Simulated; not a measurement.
## GeSe2 (model cell, started as fluorite): phonons and vibrational spectra

The cell of GeSe2 (model cell, started as fluorite) is at rest. What are its phonons? After the zone centre comes a 4×4×4 q mesh on a 12×12×12 k mesh.

Calculated with an electronic-structure code; DFT PBE, scalar-relativistic, plane waves, PAW; PAW set soft_1.

The structure was built from a prototype and need not be the compound's stable phase.

### 1. Set-up

It takes space group Fm-3m (No. 225, cubic). Conventional cell: a = 6.599 Å, b = 6.599 Å, c = 6.599 Å, α = 90.00°, β = 90.00°, γ = 90.00°. Nearest to Ge lie 8 Se at 2.86 Å. Se has 4 Ge at 2.86 Å nearest. Farther neighbours and most contacts between anions are not listed.

### 2. Modes at Γ

The cell comes from relaxations at this level that are not shown. The zone centre comes first: it holds the modes that light can see, as far as symmetry allows. No field response is asked, since the mesh shows no gap.

Contents of input.yaml:

```yaml
crystal:
  lattice:
    - [0.0, 3.2996480438, 3.2996480438]
    - [3.2996480438, 0.0, 3.2996480438]
    - [3.2996480438, 3.2996480438, 0.0]
  atoms:
    - { symbol: Ge, position: [0.0, 0.0, 0.0] }
    - { symbol: Se, position: [0.25, 0.25, 0.25] }
    - { symbol: Se, position: [0.75, 0.75, 0.75] }
kpoints:
  mp_grid: { grid: [12, 12, 12] }
hamiltonian:
  xc: pbe
  pseudopotentials: { kind: paw, paw: { folder: soft_1 } }
scf:
  occupations: { method: methfessel_paxton, width: 0.2 }
output:
  eigenvalues: true
phonons:
  method: dfpt
```

Started as:

```console
$ dft run input.yaml --threads 4 --pin off --max-ram 10240MiB --backend cpu --events-out ev --progress --plain --runs-dir out
```

Numbers of over 12 decimals in the logs are rounded to 6 here.

Output:

```text
zone centre: on kpoints.mp_grid the ground state, and the responses unless they are solved on pairs of k-points, stand on 163 of the mesh's 1728 k-points, reduced under 8 symmetry operations, with k and −k counted as one. Each operation leaves every solved displacement unchanged or reverses it
Engine: dft, aarch64-unknown-linux-gnu
Pseudopotentials: kind: paw
Pseudopotential: Ge, paw, valence charge 14, recommended cutoff 420 eV (normal), soft_1/Ge.paw
Pseudopotential: Se, paw, valence charge 16, recommended cutoff 420 eV (normal), soft_1/Se.paw
Functional definition: PBE
  parameter kappa = 0.804
  parameter beta = 0.066725
  exchange = pbe_x(kappa = kappa, mu = beta*pi^2/3)
  correlation = pbe_c(beta = beta)
Crystal: 3 atoms, lattice volume = 71.851 Å³
Basis set: ecut = 420 eV, 1411 PW (Γ), exchange–correlation on 64×64×64 points (8 copies of the dense FFT grid, shifted against one another)
Bands: 28, of which v1, the nominal top of the filled ones, is band 23 counted from 1 (22 counted from 0)
Symmetry: 48 space group operations
k-points: 163 of 1728 (irreducible under 8 space group operations, time reversal used)
Non-local potential: Ge, projectors of the file, l = 0: 2, l = 1: 2, l = 2: 3, l = 3: 1
Non-local potential: Se, projectors of the file, l = 0: 2, l = 1: 2, l = 2: 3, l = 3: 1
PAW form: soft (Blöchl's): semilocal exchange-correlation on the pseudo side does not see the compensation charge
PAW one-centre angular grid: Ge, 590 points (default); XC on 64 Gauss nodes
PAW one-centre angular grid: Se, 590 points (default); XC on 64 Gauss nodes
Initial density: superposition of atomic densities (chi_scale 0.1, normalization cell, long waves kept (reshape's long-wave potential 0.00 eV rms))
Initial wavefunctions: pseudopotential atomic-orbital guess
Functional: x = pbe(κ = 0.804, μ = 0.219515), c = pbe(β = 0.066725)
SCF iter   1: F=—  HF=-15232.720894 eV  |F-HF|=—  |Δ(HF+E_count)|=         —  Δρ=2.99e-2  dr2=1.06e0  ethr=3.10e-3  ⟨swp⟩=5.5  Hψ=17761  notcnv=0
preconditioner: auto → LDOS  [metal: Δε(μ)=0.013 eV  Ē_g=9.155 eV  σ=0.200 eV  W_gap=0.05  n_scr=14 (ndim 8)  ℏωp=17.5 eV  f_vac=0.063  D(μ)=2.56/eV (n_scr^D=14)  β→1.0]
SCF iter   2: F=—  HF=-15232.409625 eV  |F-HF|=—  |Δ(HF+E_count)|=   3.11e-1  S|Δr|=    0.00e0  Δρ=1.20e-2  dr2=6.63e-2  ethr=2.31e-3  ⟨swp⟩=3.0  Hψ=9249  notcnv=0  defer=18
SCF iter   3: F=—  HF=-15232.384787 eV  |F-HF|=—  |Δ(HF+E_count)|=   2.48e-2  S|Δr|=    0.00e0  Δρ=3.54e-3  dr2=1.33e-2  ethr=1.44e-4  ⟨swp⟩=2.0  Hψ=9058  notcnv=0  defer=18
SCF iter   4: F=—  HF=-15232.371070 eV  |F-HF|=—  |Δ(HF+E_count)|=   1.37e-2  S|Δr|=    0.00e0  Δρ=1.21e-3  dr2=1.83e-3  ethr=2.90e-5  ⟨swp⟩=2.0  Hψ=7217  notcnv=0  defer=18
SCF iter   5: F=—  HF=-15232.369887 eV  |F-HF|=—  |Δ(HF+E_count)|=   1.18e-3  S|Δr|=    0.00e0  Δρ=2.15e-4  dr2=4.05e-5  ethr=3.98e-6  ⟨swp⟩=2.0  Hψ=8391  notcnv=0  defer=18
SCF iter   6: F=—  HF=-15232.369851 eV  |F-HF|=—  |Δ(HF+E_count)|=   3.64e-5  S|Δr|=    0.00e0  Δρ=5.82e-5  dr2=3.28e-6  ethr=8.81e-8  ⟨swp⟩=2.0  Hψ=8538  notcnv=0  defer=9
SCF iter   7: F=—  HF=-15232.369853 eV  |F-HF|=—  |Δ(HF+E_count)|=   2.44e-6  S|Δr|=    0.00e0  Δρ=1.01e-5  dr2=1.18e-7  ethr=7.13e-9  ⟨swp⟩=2.0  Hψ=5879  notcnv=0  defer=9
SCF iter   8: F=—  HF=-15232.369853 eV  |F-HF|=—  |Δ(HF+E_count)|=   8.28e-8  S|Δr|=    0.00e0  Δρ=2.05e-6  dr2=4.80e-9  ethr=2.57e-10  ⟨swp⟩=2.0  Hψ=5890  notcnv=0  defer=9
SCF iter   9: F=—  HF=-15232.369853 eV  |F-HF|=—  |Δ(HF+E_count)|=  9.75e-10  S|Δr|=    0.00e0  Δρ=1.60e-7  dr2=1.36e-11  ethr=1.04e-11  ⟨swp⟩=2.0  Hψ=6124  notcnv=0  defer=9
SCF iter  10: F=-15232.369853 eV  HF=-15232.369853 eV  |F-HF|=3.64e-12  |Δ(HF+E_count)|=  7.28e-12  S|Δr|=    0.00e0  Δρ=2.38e-8  dr2=5.81e-13  ethr=1.00e-12  ⟨swp⟩=5.3  Hψ=20449  notcnv=0
SCF 1 converged in 10 iterations: F = -15232.369853 eV  dr2 = 5.81e-13
  greatest PAW one-centre occupation: 1.000 electrons in one spin orbital (limit 2), on the Se atom at site 2 (counted from 0), in its partial waves of l = 2
DFPT response loops at Γ: preconditioner auto → Kerker (q_TF=auto, 2.533 Å⁻¹) (partly filled bands, converged f_vac=0.083); β = 1.00, the filter's whole step (`scf.mixing.beta` (0.50) is not read by the response loops under this deck's `scf.mixing.preconditioner`; to damp them name `kerker` or `kerker_dos`, under which they read `scf.mixing.beta`, and type it under 1.00, their step now; both keys bind the ground state too); Broyden in place of MSR1
SCF converged after 10 iterations
Stability not checked: this state was not tested for a lower state beside it, because cold or Methfessel-Paxton smearing, or corrected tetrahedra, fill the levels in a way that the test cannot read (fill_not_monotonic; see scf.lower_state_search)
Free energy (F): -15232.369853 eV
Harris-Foulkes:  -15232.369853 eV  (|F-HF|=3.64e-12)
Internal energy: -15232.369145 eV  (E = F + TS)
E sigma→0 (E₀):  -15232.369676 eV
Entropy (-TS):   -0.000708 eV (-0.236 meV/atom)
Fermi energy:    7.767938 eV
--- Per-component energies (eV) ---
  E_band       = -931.555439
  E_kinetic    = 309.244427
  E_local      = -7364.338615  (includes V_loc(G=0)·N_el)
  E_nonlocal   = -494.958803
  E_hartree    = 3759.938877
  E_xc         = -240.625167
  E_vxc        = -243.868218  (∫ρ·V_xc dr)
  E_paw        = -6267.522310  (= ΣΔE_a)
  E_vpaw       = -657.511213  (= ΣTr[D̂ρ^β])
  E_aug_tail   = -0.000727  (compensation charges beyond the density's cutoff)
  E_ewald      = -4934.106826
  E_smearing   = -0.000708  (= −TS)
  E_closure    = 0.000000  (closes the sum)
  Σ components = -15232.369853   (vs F -15232.369853, Δ=0.00e0)
--- Band table (eV; the first three rows and the last of 163) ---
  k-point 0: bands = [... 19 lower, 4.8226, 4.8226, 6.3121, 6.3121, 6.3121, 9.7973, 9.7973, 9.7973, ... 1 higher]
  k-point 1: bands = [... 19 lower, 4.7887, 4.7887, 6.2915, 6.2915, 6.7565, 9.8042, 9.8494, 9.8494, ... 1 higher]
  k-point 2: bands = [... 19 lower, 4.7087, 4.7087, 6.2113, 6.2113, 7.5253, 9.9898, 10.0444, 10.0444, ... 1 higher]
  k-point 162: bands = [... 19 lower, 4.9553, 4.9553, 6.9502, 8.5050, 8.6891, 10.8813, 12.1042, 12.1042, ... 1 higher]
--- Phonons (Γ-DFPT): 2 representative perturbations + reference, on 163 of 1728 k-points (Σ response iterations 6) ---
  k mesh reduced under 8 symmetry operations, with k and −k counted as one. Each operation leaves every solved displacement unchanged or reverses it
  ASR residual: 4.858e-5 → 0.000e0 eV/Å²; symmetrization residual: 1.029e-6 eV/Å²
  ASR residual per site (eV/Å²): 4.86e-5 8.54e-6 8.54e-6
  Γ frequencies (cm⁻¹): 0.00 0.00 0.00 68.61 68.61 68.61 88.32 88.32 88.32
  non-analytic LO–TO correction: not included (Born effective charges unavailable; polar crystals: no LO–TO splitting at Γ)
```

Elapsed: 28 s, on 4 threads of Arm Neoverse V2, shared host; peak memory 1.2 GiB.

Numbers from this step:

* volume per atom: 23.95 Å³
* gap on the k-mesh: 0 eV
* sum-rule residual before enforcement: 4.86e-5 eV/Å²
* point group: m-3m
* highest optical mode at the zone centre (no LO-TO term): 88.32 cm⁻¹
* lowest optical zone-centre mode: 68.61 cm⁻¹

Patterns of degenerate modes are one choice out of their space. Modes at Γ, with each element's share of the kinetic energy:

| mode | frequency (cm⁻¹) | symmetry | Ge % | Se % |
| --- | --- | --- | --- | --- |
| 1 | 0.0 | acoustic | 31 | 69 |
| 2 | 0.0 | acoustic | 31 | 69 |
| 3 | 0.0 | acoustic | 31 | 69 |
| 4 | 68.6 | T1u | 68 | 32 |
| 5 | 68.6 | T1u | 68 | 32 |
| 6 | 68.6 | T1u | 68 | 32 |
| 7 | 88.3 | T2g | 0 | 100 |
| 8 | 88.3 | T2g | 0 | 100 |
| 9 | 88.3 | T2g | 0 | 100 |

Displacements in mode 4 (68.6 cm⁻¹), the largest set to 1:
```
Ge1  0.00  0.00  1.00
Se2  0.00  0.00 -0.46
Se3  0.00  0.00 -0.46
```

Displacements in mode 9 (88.3 cm⁻¹), the largest set to 1:
```
Ge1  0.00  0.00  0.00
Se2  0.00  0.06  1.00
Se3  0.00 -0.06 -1.00
```

Before it was imposed, the acoustic sum rule was missed by 4.9e-5 eV/Å². Small misses are needed for a sound result but don't prove that mesh and cutoff are converged. The lowest optical mode is real, 68.6 cm⁻¹.

(Continued in part 2 of 2.)

[Logs are printed without paths, hosts, clocks, repeated set-up lines and the standing remarks that a program may print on its own settings, such as how far it seeks lower states.]

[Hosts, paths, dates, database ids (printed as entryN), source tags and the programs' standing remarks are cut or masked in the printed files.]
